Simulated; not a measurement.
**Au/1 ML Cr on Au(001), 2 substrate layers, relaxed: exchange against strain, a fit and a prediction**

How does one exchange coupling of Au/1 ML Cr on Au(001), 2 substrate layers, relaxed follow strain? One row of the series is withheld as a test of the fit.

Calculated with an electronic-structure code; PBE; plane-wave spin-polarised DFT, collinear, PAW, exchange couplings from one run's states; PAW set soft_1.

In doubt: couplings from runs with rigid moments are approximate, which bears on exchange couplings and what follows from them.

## (1) The structure

The cell holds 8 atoms: 6 Au and 2 Cr. Cell: a = 5.756 Å, b = 4.070 Å, c = 19.641 Å, α = 90.0°, β = 90.0°, γ = 45.0°. Relaxed from a cell built as: pseudomorphic film on a typed substrate lattice, hard-sphere layer spacings, unrelaxed, 14 A of vacuum. Vacuum lies along c.

## (2) The reference run

File input.yaml:

```yaml
crystal:
  lattice:
    - [5.75585, 0.0, 0.0]
    - [2.877925, 2.877925, 0.0]
    - [0.0, 0.0, 19.6414]
  atoms:
    - { symbol: Au, position: [0.0, 0.0, 0.34713241] }
    - { symbol: Au, position: [0.5, 0.0, 0.34713241] }
    - { symbol: Au, position: [0.0, 0.5, 0.45866255] }
    - { symbol: Au, position: [0.5, 0.5, 0.45866255] }
    - { symbol: Cr, position: [0.0, 0.0, 0.55537481], spin: 3.3 }
    - { symbol: Cr, position: [0.5, 0.0, 0.55537481], spin: -3.3 }
    - { symbol: Au, position: [0.0, 0.5, 0.65063221] }
    - { symbol: Au, position: [0.5, 0.5, 0.65063221] }
magnetization:
  spin_polarized: true
kpoints:
  mp_grid: { grid: [6, 12, 1] }
  band_path:
    path:
      - [0.0, 0.0, 0.0]
      - [-0.5, -0.5, 0.0]
      - [0.0, -0.5, 0.0]
      - [0.0, 0.0, 0.0]
    npoints: 11
hamiltonian:
  xc: pbe
  pseudopotentials: { kind: paw, paw: { folder: soft_1 } }
scf:
  occupations: { method: fermi_dirac, width: 0.1 }
  lower_state_search: "off"
output:
  write_bands: true
  eigenstates:
    nscf_kmesh: { grid: [8, 16, 1] }
    top_band: c142
    exchange_couplings: { magnetic: [{ species: Cr }], moments: rigid }
checkpoint:
  read: ground.run
```

Started as:

```bash
$ dft run input.yaml --threads 4 --pin off --max-ram 8192MiB --backend cpu --events-out ev --progress --plain --runs-dir out
```

Numbers of over 12 decimals in the logs are rounded to 6 here.

The log of the run:

```text
[...]
k-point 0 ↑: bands = [... 67 lower, 4.0744, 4.2425, 4.2425, 4.9689, 6.5247, 6.6782, 6.6782, 6.8183, ... 15 higher]
  k-point 1 ↑: bands = [... 67 lower, 3.9076, 4.2418, 4.2708, 5.1619, 6.2536, 6.4372, 6.5962, 6.7629, ... 15 higher]
  k-point 2 ↑: bands = [... 67 lower, 3.9202, 4.2431, 4.2550, 5.5654, 5.9604, 5.9820, 6.1862, 6.4130, ... 15 higher]
  k-point 15 ↓: bands = [... 67 lower, 3.7936, 3.9043, 4.0423, 4.6255, 4.8749, 5.3712, 6.5070, 6.5803, ... 15 higher]
[key lines of the parts left out:]
SCF converged after 3 iterations
Magnetization: -0.0000 μB (71.0000 up, 71.0000 down)
Free energy (F): -85661.079766 eV
Fermi energy:    5.056755 eV
```

Elapsed: 8.1 min, on 4 threads of Arm Neoverse N1, shared host; peak memory 2.8 GiB; 32 min of CPU time.

The state is antiferromagnetic, the couplings are taken by the formula for rigid moments, and E = −Σ J_ij e_i·e_j over ordered pairs of unit vectors. The series follows the Cr–Cr pairs at 2.88 Å that are the strongest in this run. The other runs scale the plane of the sheet and the atoms with it by 1 + ε, without relaxing, and converge the same order anew.

## (3) The series

| strain ε (%) | J (meV) | mean-field temperature (K) | largest moment (μB) | cheapest rotation on the mesh | gap |
| --- | --- | --- | --- | --- | --- |
| -4 | -50.23 | 1704 | 3.13 | not negative | none |
| -2 | ? | ? | ? | ? | ? |
| 0 | -43.82 | 1506 | 3.32 | not negative | none |
| +2 | -40.42 | 1406 | 3.40 | not negative | none |

The cheapest rotation is the lowest energy of a small turn of the moments; a negative one marks a state that is not the lowest by its couplings. Wanted: J at strain ε = -2 %.

## (4) The fit

J is a net of several terms, and no law is assured; as a first guess try a power of the distance, |J| ∝ d^(−n), a straight line of ln|J| against ln(1 + ε): ln|J| = a + b ln(1 + ε), with n = −b.

| x = ln(1 + ε) | y = ln\|J\| | x − x̄ | y − ȳ | fit |
| --- | --- | --- | --- | --- |
| -0.04082 | 3.917 | -0.0338 | 0.118 | 3.919 |
| 0 | 3.780 | 0.00701 | -0.0186 | 3.774 |
| 0.01980 | 3.699 | 0.0268 | -0.0994 | 3.704 |

With x̄ = -0.007006 and ȳ = 3.799, least squares gives b = Σ(x − x̄)(y − ȳ)/Σ(x − x̄)² = -3.548 and a = ȳ − b x̄ = 3.774. At x = -0.02020 the line gives y = 3.845, so J = -46.8 meV.

## (5) What came out

```
J predicted by the fit                     : -46.8 meV
J of the withheld run                      : -47.3 meV
mean-field temperature of the withheld run : 1610 K
largest moment of the withheld run         : 3.23 μB
its cheapest rotation and gap              : not negative, none
```

In words: The fit predicts -46.8 meV, and the withheld run gave -47.3 meV: a miss of under 1 %. The line holds the rows used within 1 % of J. The mean exponent is n = 3.5; between neighbouring rows it runs from 3.3 to 4.1. In 4 of the 4 runs the program gave no Tyablikov temperature (low dimensional). At constrained moments the reference run gives -47.1 meV for these pairs.

What this leaves open: Computed site moments are counted inside spheres whose size follows the cell. Couplings at rigid moments can miss size and sign. Atoms were strained with the cell and not relaxed. Temperatures are mean-field values for classical spins, which lie above the model's own transition. Against total energies, these couplings put the other orders at 198 meV («antiferro q=(0,1/2,0) +−», self-consistent 209) and 352 meV («ferro +», self-consistent 383) a magnetic atom above «antiferro q=(1/2,1/2,0) +−» (free energies at a smearing of 0.1 eV; pairs out to 8.6 Å, the last 1 Å of which moves the sums by up to 1.6 meV; q in fractions of the reciprocal vectors of the smallest cell). The program's own search for lower states was off in the run that this rests on.

[Logs and program files are shortened in this print: banners, set-up blocks, solver, clock and traceback lines can be left out without a mark of their own.]

[Logs are printed without paths, hosts, clocks, repeated set-up lines and the standing remarks that a program may print on its own settings, such as how far it seeks lower states.]

[Hosts, paths, dates, database ids (printed as entryN), source tags and the programs' standing remarks are cut or masked in the printed files.]

[Where a cell is said to come from a database of computed structures, the database is the Materials Project.]
